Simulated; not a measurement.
# A BaO/NaCl heterostructure: alignment and tunnelling, part 2 of 5

Is the second crystal in BaO/NaCl a barrier for electrons, for holes, or both? The lead is BaO rock salt(001) and the layer set into it NaCl rock salt(001), on a common net of side 3.96 Å (+0.0 % and -1.6 % against typed lattice constants near PBE's). Layer spacings come from each crystal relaxed along the normal on that net, and the joins take the mean spacing. The first steps treat the bulk crystals alone. PBEsol has lattice constants of its own, so the true strain differs.

PBEsol DFT, plane waves, PAW files (the session's first sound run).

So far. Step 3 (Band edges, strain 0.0001, crystal BaO rock salt(001)): The searched edges give 1.72 eV, as on the mesh.

### Step 4. Relaxing along the normal, strain -0.0158, crystal NaCl rock salt(001)

System of this step: NaCl. Symmetry: I4/mmm, No. 139, tetragonal system. The conventional cell has a = 3.960 Å, b = 3.960 Å, c = 5.753 Å, α = 90.00°, β = 90.00°, γ = 90.00°. Nearest to Cl lie 6 Na at 2.80 to 2.88 Å. Na has 6 Cl at 2.80 to 2.88 Å nearest. Farther neighbours and most contacts between anions are not listed.

The crystal is held to the common net and relaxed along the normal.

input.yaml

```yaml
crystal:
  lattice:
    - [3.96, 0.0, 0.0]
    - [0.0, 3.96, 0.0]
    - [0.0, 0.0, 5.7528000051]
  atoms:
    - { symbol: Cl, position: [0.0, 0.0, 0.0] }
    - { symbol: Na, position: [0.5, 0.5, 0.0] }
    - { symbol: Cl, position: [0.5, 0.5, 0.5] }
    - { symbol: Na, position: [0.0, 0.0, 0.5] }
kpoints:
  mp_grid: { grid: [6, 6, 4] }
scf:
  occupations: { method: fixed }
  max_iter: 120
hamiltonian:
  xc: pbesol
output: {}
relax:
  f_tol: 0.01
  max_steps: 40
  cell: { fix: [a, b, angles] }
```

Launch:

```bash
$ dft run input.yaml --threads 8 --pin off --max-ram 20480MiB --backend cpu --events-out ev --progress --plain --runs-dir out
```

Numbers of over 12 decimals in the logs are rounded to 6 here.

The program printed:

```text
[...]
Crystal: 4 atoms, lattice volume = 90.213 Å³
Basis set: ecut = 420 eV, 1795 PW (Γ), exchange–correlation on 54×54×80 points (8 copies of the dense FFT grid, shifted against one another)
Bands: 20, of which v1, the nominal top of the filled ones, is band 16 counted from 1 (15 counted from 0)
Symmetry: 32 space group operations
[...]
k-points: 30 of 144
[...]
SCF iter   1: F=—  HF=-5080.571023 eV  |F-HF|=—  |Δ(HF+E_count)|=         —  Δρ=3.05e-3  dr2=9.78e-3  ethr=1.77e-3  ⟨swp⟩=4.3  Hψ=2191  notcnv=0  defer=56
[...]
SCF iter   6: F=-5080.563761 eV  HF=-5080.563761 eV  |F-HF|=4.38e-8  |Δ(HF+E_count)|=   6.61e-7  Δρ=5.56e-6  dr2=3.25e-8  ethr=3.13e-10  ⟨swp⟩=3.0  Hψ=2281  notcnv=0
SCF 1 converged in 6 iterations: F = -5080.563761 eV  dr2 = 3.25e-8
[...]
relax step   1: F+E_penalty+E_count = -5080.56376130 eV  Δ(F+E_penalty+E_count) = +0.000e0 eV  max|allowed force component| = 1.311e-29 eV/Å  Δτ_max = 0.0000 Å  P = -0.586 GPa  Ω = 90.213 Å³  fix = [a, b, alpha, beta, gamma]  reactions: a -0.269, b -0.269 GPa  (6 SCF iters, dr2 threshold 1.00e-7 eV, accepted)
Crystal: 4 atoms, lattice volume = 88.988 Å³
Basis set: ecut = 420 eV, 1739 PW (Γ), exchange–correlation on 54×54×80 points (8 copies of the dense FFT grid, shifted against one another)
[...]
SCF iter   4: F=-5080.570984 eV  HF=-5080.570984 eV  |F-HF|=1.79e-7  |Δ(HF+E_count)|=   1.38e-6  Δρ=1.80e-5  dr2=1.96e-7  ethr=1.25e-9  ⟨swp⟩=3.1  Hψ=2612  notcnv=0
SCF 2 converged in 4 iterations: F = -5080.570984 eV  dr2 = 1.96e-7
relax step   2: F+E_penalty+E_count = -5080.57098418 eV  Δ(F+E_penalty+E_count) = -7.223e-3 eV  max|allowed force component| = 9.067e-29 eV/Å  Δτ_max = 0.0000 Å  P = -0.297 GPa  Ω = 88.988 Å³  energy of the carried Pulay correction = +1.585e-5 eV  fix = [a, b, alpha, beta, gamma]  reactions: a -0.123, b -0.123 GPa  (4 SCF iters, dr2 threshold 4.00e-7 eV, accepted)
Crystal: 4 atoms, lattice volume = 87.624 Å³
Basis set: ecut = 420 eV, 1715 PW (Γ), exchange–correlation on 54×54×80 points (8 copies of the dense FFT grid, shifted against one another)
[...]
SCF iter   4: F=-5080.573234 eV  HF=-5080.573233 eV  |F-HF|=2.45e-7  |Δ(HF+E_count)|=   1.03e-6  Δρ=2.08e-5  dr2=2.55e-7  ethr=1.25e-9  ⟨swp⟩=3.1  Hψ=2597  notcnv=0
SCF 3 converged in 4 iterations: F = -5080.573234 eV  dr2 = 2.55e-7
relax step   3: F+E_penalty+E_count = -5080.57323353 eV  Δ(F+E_penalty+E_count) = -2.249e-3 eV  max|allowed force component| = 1.477e-29 eV/Å  Δτ_max = 0.0000 Å  P = +0.083 GPa  Ω = 87.624 Å³  energy of the carried Pulay correction = +3.376e-5 eV  fix = [a, b, alpha, beta, gamma]  reactions: a +0.050, b +0.050 GPa  (4 SCF iters, dr2 threshold 4.00e-7 eV, accepted)
[...]
relax step   4: F+E_penalty+E_count = -5080.57333747 eV  Δ(F+E_penalty+E_count) = -1.039e-4 eV  max|allowed force component| = 3.602e-30 eV/Å  Δτ_max = 0.0000 Å  P = +0.007 GPa  Ω = 87.880 Å³  energy of the carried Pulay correction = +3.038e-5 eV  fix = [a, b, alpha, beta, gamma]  reactions: a +0.017, b +0.017 GPa  (4 SCF iters, dr2 threshold 5.54e-8 eV, accepted)
[...]
SCF iter   6: F=-5080.573300 eV  HF=-5080.573300 eV  |F-HF|=1.82e-12  |Δ(HF+E_count)|=  1.91e-11  Δρ=9.20e-8  dr2=7.56e-12  ethr=1.00e-12  ⟨swp⟩=4.0  Hψ=1806  notcnv=0
SCF 5 converged in 6 iterations: F = -5080.573300 eV  dr2 = 7.56e-12
relax step   5: F+E_penalty+E_count = -5080.57329988 eV  Δ(F+E_penalty+E_count) = +3.760e-5 eV  max|allowed force component| = 7.969e-30 eV/Å  Δτ_max = 0.0000 Å  P = +0.007 GPa  Ω = 87.880 Å³  fix = [a, b, alpha, beta, gamma]  reactions: a +0.017, b +0.017 GPa  stress off target by 1.20e-2 GPa on what of the cell is left free  SCF on the basis re-selected at this cell (its energy is not comparable with the rows above)  (6 SCF iters)
[...]
SCF converged after 6 iterations
Free energy (F): -5080.573300 eV
[...]
Internal energy: -5080.573300 eV  (E = F + TS)
E sigma→0 (E₀):  -5080.573300 eV
Fermi energy:    1.205621 eV
[...]
--- Stress (GPa, compression-positive) ---
        0.017224      -0.000000       0.000000
        0.000000       0.017224       0.000000
        0.000000       0.000000      -0.012013
  P = ⅓ Tr σ = 0.0075 GPa (0.075 kbar)
--- Relaxed structure (4 steps of the walk, 4 accepted, 1 SCFs on fresh bases) ---
[...]
cell:  # Å, volume = 87.8798 Å³
    - [3.96, 0, 0.0]
    - [0, 3.96, 0.0]
    - [0.0, 0.0, 5.604007]
  atoms:
    - { symbol: Cl, position: [0, 0, 0.0] }
    - { symbol: Na, position: [0.5, 0.5, 0.0] }
    - { symbol: Cl, position: [0.5, 0.5, 0.500000] }
    - { symbol: Na, position: [0, 0, 0.500000] }
```

It took 0.75 s on 8 threads of AMD EPYC 9R45, shared host; peak memory 0.54 GiB.

Step by step:

| step | energy less that of the first step (eV) | largest force component (eV/Å) | pressure (GPa) | volume (Å³) |
| --- | --- | --- | --- | --- |
| 1 | 0.0000 | 0.0000 | -0.59 | 90.21 |
| 2 | -0.0072 | 0.0000 | -0.30 | 88.99 |
| 3 | -0.0095 | 0.0000 | 0.08 | 87.62 |
| 4 | -0.0096 | 0.0000 | 0.01 | 87.88 |
| 5* | -0.0095 | 0.0000 | 0.01 | 87.88 |

Relaxation steps marked * repeat the geometry before them on a plane-wave basis chosen anew for their cell, so energy and pressure can jump there.

Forces are held to the 32 operations that the run works with; a distortion that breaks them can't arise in this run.

| cell as run | before | after | change |
| --- | --- | --- | --- |
| a (Å) | 3.960 | 3.960 | +0.0 % |
| b (Å) | 3.960 | 3.960 | +0.0 % |
| c (Å) | 5.753 | 5.604 | -2.6 % |
| volume (Å³/atom) | 22.55 | 21.97 | -2.6 % |

The relaxed structure:

```cif
data_structure
_symmetry_space_group_name_H-M 'P 1'
_symmetry_Int_Tables_number 1
_cell_length_a 3.9600
_cell_length_b 3.9600
_cell_length_c 5.6040
_cell_angle_alpha 90.000
_cell_angle_beta 90.000
_cell_angle_gamma 90.000
_cell_volume 87.88
loop_
_atom_site_label
_atom_site_type_symbol
_atom_site_fract_x
_atom_site_fract_y
_atom_site_fract_z
_atom_site_occupancy
Cl1 Cl 0.00000 0.00000 0.00000 1
Na2 Na 0.50000 0.50000 0.00000 1
Cl3 Cl 0.50000 0.50000 0.50000 1
Na4 Na 0.00000 0.00000 0.50000 1
```

This step gave:

- free energy: -5080.5733 eV
- Fermi energy: 1.206 eV
- pressure: 0.007479 GPa

### Step 5. The bulk crystal and its band edges, strain -0.0158, crystal NaCl rock salt(001)

The band edges of the next crystal.

input.yaml, as its differences from that of step 4:

```diff
@@ -4,3 +4,3 @@
     - [0.0, 3.96, 0.0]
-    - [0.0, 0.0, 5.7528000051]
+    - [0.0, 0.0, 5.6040065626]
   atoms:
@@ -12,2 +12,3 @@
   mp_grid: { grid: [6, 6, 4] }
+  band_path: { path: [VBM, CBM], npoints: 24 }
 scf:
@@ -17,6 +18,7 @@
   xc: pbesol
-output: {}
-relax:
-  f_tol: 0.01
-  max_steps: 40
-  cell: { fix: [a, b, angles] }
+output:
+  eigenvalues: true
+checkpoint:
+  write: NaCl.run
+  compress: false
+  write_wavefunctions: false
```

The program printed:

```text
[...]
Crystal: 4 atoms, lattice volume = 87.880 Å³
Basis set: ecut = 420 eV, 1715 PW (Γ)
Bands: 20, of which v1, the nominal top of the filled ones, is band 16 counted from 1 (15 counted from 0)
Symmetry: 32 space group operations
[...]
k-points: 30 of 144
[...]
SCF iter   1: F=—  HF=-5080.580540 eV  |F-HF|=—  |Δ(HF+E_count)|=         —  Δρ=3.14e-3  dr2=9.99e-3  ethr=1.77e-3  ⟨swp⟩=4.4  Hψ=2199  notcnv=0  defer=55
[...]
SCF iter   6: F=-5080.573382 eV  HF=-5080.573382 eV  |F-HF|=3.92e-8  |Δ(HF+E_count)|=   6.25e-7  Δρ=6.33e-6  dr2=2.39e-8  ethr=3.13e-10  ⟨swp⟩=3.4  Hψ=2261  notcnv=0
SCF 1 converged in 6 iterations: F = -5080.573382 eV  dr2 = 2.39e-8
[...]
SCF converged after 6 iterations
Free energy (F): -5080.573382 eV
[...]
Internal energy: -5080.573382 eV  (E = F + TS)
E sigma→0 (E₀):  -5080.573382 eV
Fermi energy:    1.205875 eV
[...]
--- Band table (eV; the first three rows and the last of 30) ---
  k-point 0: bands = [... 12 lower, 0.5768, 1.2053, 1.2053, 1.2059, 6.2172, 8.6743, 9.0411, 12.1165]
  k-point 1: bands = [... 12 lower, 0.6591, 0.7889, 1.1021, 1.1021, 6.8979, 8.8231, 9.3113, 11.2825]
  k-point 2: bands = [... 12 lower, 0.8703, 0.8703, 0.8703, 0.8703, 8.2392, 8.2392, 10.1002, 10.1002]
  k-point 29: bands = [... 12 lower, -0.0543, -0.0543, 0.4106, 0.4106, 10.0005, 10.0005, 10.7493, 10.7493]
```

Elapsed: 0.49 s, on 8 threads; peak memory 0.51 GiB.

Numbers from this step:

```
free energy       : -5080.5734 eV
gap on the k-mesh : 5.011 eV
gap on path       : 5.011 eV, by band count; negative where bands overlap
```

Levels at VBM (eV): -1.76, -0.63, -0.63, 0.00, 0.00, 0.00, 5.01, 7.47, 7.84.

The searched edges give 5.01 eV, as on the mesh.

### Step 6. T(E) of the stack, stack BaO 7 / NaCl 1, barrier thickness 2.75 Å

This step: PBEsol DFT, plane waves, PAW files; ballistic transmission by layer matching, the first crystal as both leads.

System of this step: BaO (7) / NaCl (1). The cell holds 16 atoms: 7 O, 7 Ba, 1 Cl and 1 Na. Cell: a = 3.960 Å, b = 3.960 Å, c = 21.754 Å, α = 90.0°, β = 90.0°, γ = 90.0°. Regions: 0: BaO, 14 atoms (7 O and 7 Ba); 1: NaCl, 2 atoms (1 Cl and 1 Na). The structure's axis is c.

The layer is set into the first crystal, whose middle serves as both leads. T(E) is solved over a window about the lead's gap, at the wavevectors (0, 0).

input.yaml

```yaml
crystal:
  lattice:
    - [3.96, 0.0, 0.0]
    - [0.0, 3.96, 0.0]
    - [0.0, 0.0, 21.7541792272]
  atoms:
    - { symbol: O, position: [0.0, 0.0, 0.0] }
    - { symbol: Ba, position: [0.5, 0.5, 0.0] }
    - { symbol: O, position: [0.5, 0.5, 0.124456716] }
    - { symbol: Ba, position: [0.0, 0.0, 0.124456716] }
    - { symbol: O, position: [0.0, 0.0, 0.2489134321] }
    - { symbol: Ba, position: [0.5, 0.5, 0.2489134321] }
    - { symbol: O, position: [0.5, 0.5, 0.3733701481] }
    - { symbol: Ba, position: [0.0, 0.0, 0.3733701481] }
    - { symbol: O, position: [0.0, 0.0, 0.4978268641] }
    - { symbol: Ba, position: [0.5, 0.5, 0.4978268641] }
    - { symbol: O, position: [0.5, 0.5, 0.6222835802] }
    - { symbol: Ba, position: [0.0, 0.0, 0.6222835802] }
    - { symbol: O, position: [0.0, 0.0, 0.7467402962] }
    - { symbol: Ba, position: [0.5, 0.5, 0.7467402962] }
    - { symbol: Cl, position: [0.5, 0.5, 0.8733701481] }
    - { symbol: Na, position: [0.0, 0.0, 0.8733701481] }
kpoints:
  mp_grid: { grid: [6, 6, 1] }
scf:
  occupations: { method: fixed }
  max_iter: 120
hamiltonian:
  xc: pbesol
output:
  eigenvalues: true
  transmission:
    leads: [[6, 8]]
    kpoints: [[0.0, 0.0]]
    e_range: [-1.5, 3.7]
    de: 0.07
  write_potential: true
  write_density: true
  volumetric_format: npy
```

The program printed:

```text
[...]
Crystal: 16 atoms, lattice volume = 341.140 Å³
Basis set: ecut = 420 eV, 6697 PW (Γ)
Bands: 80, of which v1, the nominal top of the filled ones, is band 64 counted from 1 (63 counted from 0)
Symmetry: 16 space group operations
[...]
k-points: 10 of 36
[...]
SCF iter   1: F=—  HF=-47522.032280 eV  |F-HF|=—  |Δ(HF+E_count)|=         —  Δρ=1.39e-2  dr2=6.84e-1  ethr=1.77e-3  ⟨swp⟩=5.4  Hψ=3122  notcnv=0  defer=125
[...]
SCF iter   9: F=-47521.898507 eV  HF=-47521.898508 eV  |F-HF|=2.65e-8  |Δ(HF+E_count)|=   4.17e-8  Δρ=4.21e-6  dr2=5.48e-8  ethr=7.81e-11  ⟨swp⟩=16.4  Hψ=4951  notcnv=0
SCF 1 converged in 9 iterations: F = -47521.898507 eV  dr2 = 5.48e-8
[...]
transmission: 4 of 32 steps passed
transmission: 17 of 32 steps passed
transmission: 30 of 32 steps passed
transmission: 32 of 32 steps passed
SCF converged after 9 iterations
Free energy (F): -47521.898507 eV
[...]
Internal energy: -47521.898507 eV  (E = F + TS)
E sigma→0 (E₀):  -47521.898507 eV
Fermi energy:    7.872686 eV
[...]
--- Band table (eV; the first three rows and the last of 10) ---
  k-point 0: bands = [... 60 lower, 7.6563, 7.6654, 7.6654, 7.8727, 9.8198, 10.0452, 10.3371, 10.5948, ... 12 higher]
  k-point 1: bands = [... 60 lower, 7.3893, 7.4000, 7.4144, 7.8043, 10.4565, 10.6639, 10.9198, 11.1641, ... 12 higher]
  k-point 2: bands = [... 60 lower, 6.9210, 7.2541, 7.3966, 7.6348, 11.9107, 11.9229, 12.0329, 12.1295, ... 12 higher]
  k-point 9: bands = [... 60 lower, 7.8247, 7.8247, 7.8392, 7.8392, 9.9952, 9.9952, 10.6736, 10.6736, ... 12 higher]
--- Transmission ---
  basis      : 137 plane waves across, 32 finite elements along
  points     : 1, as listed
  energies   : 75 from -1.500000 to 3.680000 eV about the Fermi level, 0.070000 eV apart; the leads are filled to 0.973537 eV, and channels, transmission and decay are at 0.950000 eV
  crystal 0  : O1Ba1, at the sites [6, 8], period 2.7075 Å, over 18.95 Å; its Hamiltonian steps by up to 0.8 meV
    offset         : up to 0.0000 Å between an atom of the period and one for which it stands
    channels       : 0.000000e0 a spin
    conductance    : none, the energies end too early or step too widely for 300 K: set another output.transmission.e_range or a lower de, or, where they end at an eighth of basis.ecutwfc, a higher one
    slowest decay  : 0.2403 /Å at (0.0000, 0.0000)
  junction   : crystal 0 to crystal 0, 9.25 to 28.30 Å
    transmission   : 0.000000e0 a spin
[...]
```

Elapsed: 2.1 s, on 8 threads; peak memory 1.6 GiB; 15 s of CPU time.

A gap read on the k-mesh alone can miss the band edges.

This step gave:

```
free energy                                     : -47521.8985 eV
Fermi energy                                    : 7.873 eV
gap on the k-mesh                               : 1.947 eV
potential step in the lower lead                : 0.8 meV
slowest decay in the lead, at its filling level : 0.2403 Å⁻¹
```

One spin. The transmission, mean over the listed wavevectors by energy, zero at the highest filled level on the SCF mesh:

energy (eV), transmission, mean over the listed wavevectors and a bar:
```
    -1.50      0.000 
    -1.36      0.144 #########
    -1.22      0.291 ##################
    -1.08      0.392 #########################
    -0.94      0.452 #############################
    -0.80      0.472 ##############################
    -0.66      0.447 ############################
    -0.52      0.365 #######################
    -0.38      0.179 ###########
    -0.24      0.074 #####
    -0.10      0.054 ###
    -0.03      0.042 ###
     0.04      0.028 ##
     0.18      0.000 
     0.32      0.000 
     0.46      0.000 
     0.60      0.000 
     0.74      0.000 
     0.88      0.000 
     1.02      0.000 
     1.16      0.000 
     1.30      0.000 
     1.44      0.000 
     1.58      0.000 
     1.72      0.000 
     1.86      0.000 
     2.00      0.006 
     2.14      0.015 #
     2.28      0.027 ##
     2.42      0.041 ###
     2.56      0.056 ####
     2.70      0.072 #####
     2.84      0.089 ######
     2.98      0.106 #######
     3.12      0.123 ########
     3.26      0.140 #########
     3.40      0.156 ##########
     3.54      0.320 ####################
     3.68      0.455 #############################
```

Lower lead, k parallel (0, 0); values up to 1.5 1/Å, a degenerate pair printed once or twice; energies at which all values exceed this have no row. The Im kz of the slowest decaying states by energy, zero at the highest filled level on the SCF mesh:

| energy (eV) | decay 1 (Å⁻¹) | decay 2 (Å⁻¹) | decay 3 (Å⁻¹) | decay 4 (Å⁻¹) |
| --- | --- | --- | --- | --- |
| -1.5000 | 0.0627 | 0.694 | 1.01 | 1.38 |
| -1.2200 | 0.625 | 0.969 | 1.35 | - |
| -1.0100 | 0.558 | 0.937 | 1.32 | - |
| -0.7300 | 0.417 | 0.892 | 1.29 | - |
| -0.5200 | 0.856 | 1.26 | - | - |
| -0.2400 | 0.0768 | 0.0848 | 0.429 | 0.806 |
| -0.0300 | 0.143 | 0.390 | 0.481 | 0.766 |
| 0.2500 | 0.0952 | 0.187 | 0.514 | 0.534 |
| 0.5300 | 0.182 | 0.215 | 0.529 | 0.618 |
| 0.7400 | 0.221 | 0.229 | 0.533 | 0.595 |
| 1.0200 | 0.243 | 0.260 | 0.517 | 0.533 |
| 1.2300 | 0.250 | 0.283 | 0.450 | 0.530 |
| 1.5100 | 0.255 | 0.307 | 0.340 | 0.521 |
| 1.7200 | 0.222 | 0.255 | 0.322 | 0.512 |
| 2.0000 | 0.252 | 0.338 | 0.498 | 0.809 |
| 2.2800 | 0.243 | 0.351 | 0.479 | 0.827 |
| 2.4900 | 0.232 | 0.358 | 0.464 | 0.813 |
| 2.7700 | 0.208 | 0.366 | 0.440 | 0.762 |
| 2.9800 | 0.180 | 0.370 | 0.419 | 0.723 |
| 3.2600 | 0.114 | 0.374 | 0.388 | 0.669 |
| 3.4700 | 0.361 | 0.375 | 0.629 | 0.872 |

Lower lead, k parallel (0, 0). Re kz of states that move upwards against energy, zero at the highest filled level on the SCF mesh:

| energy (eV) | channel 1 (Å⁻¹) | channel 2 (Å⁻¹) | channel 3 (Å⁻¹) | channel 4 (Å⁻¹) | channel 5 (Å⁻¹) | channel 6 (Å⁻¹) |
| --- | --- | --- | --- | --- | --- | --- |
| -1.5000 | - | - | - | - | - | - |
| -1.2200 | -0.340 | 0.677 | - | - | - | - |
| -1.0100 | -0.271 | 0.745 | - | - | - | - |
| -0.7300 | -0.190 | 0.821 | - | - | - | - |
| -0.5200 | -0.206 | -0.206 | -0.122 | 0.430 | 0.430 | 0.876 |
| -0.2400 | 0.953 | - | - | - | - | - |
| -0.0300 | 1.02 | - | - | - | - | - |
| 0.2500 | - | - | - | - | - | - |
| 0.5300 | - | - | - | - | - | - |
| 0.7400 | - | - | - | - | - | - |
| 1.0200 | - | - | - | - | - | - |
| 1.2300 | - | - | - | - | - | - |
| 1.5100 | - | - | - | - | - | - |
| 1.7200 | - | - | - | - | - | - |
| 2.0000 | -0.961 | - | - | - | - | - |
| 2.2800 | -0.800 | - | - | - | - | - |
| 2.4900 | -0.714 | - | - | - | - | - |
| 2.7700 | -0.620 | - | - | - | - | - |
| 2.9800 | -0.558 | - | - | - | - | - |
| 3.2600 | -0.482 | - | - | - | - | - |
| 3.4700 | -0.428 | 0.0821 | - | - | - | - |

At the listed wavevectors the lead's channels close after +0.11 eV and open again at +1.93 eV (grid energies). Its valence band reaches above the zero since the cell's top filled level lies under the lead's edge, as confinement in a finite cell can make it. At +2.13 eV, 0.2 eV over the upper of these grid energies, the mean transmission is 0.014, and at -0.09 eV it is 0.052. In the worse lead the potential repeats within 0.8 meV, which the program lets pass.

(Continued in part 3 of 5.)

[Logs are printed without paths, hosts, clocks, repeated set-up lines and the standing remarks that a program may print on its own settings, such as how far it seeks lower states.]

[Hosts, paths, dates, database ids (printed as entryN), source tags and the programs' standing remarks are cut or masked in the printed files.]
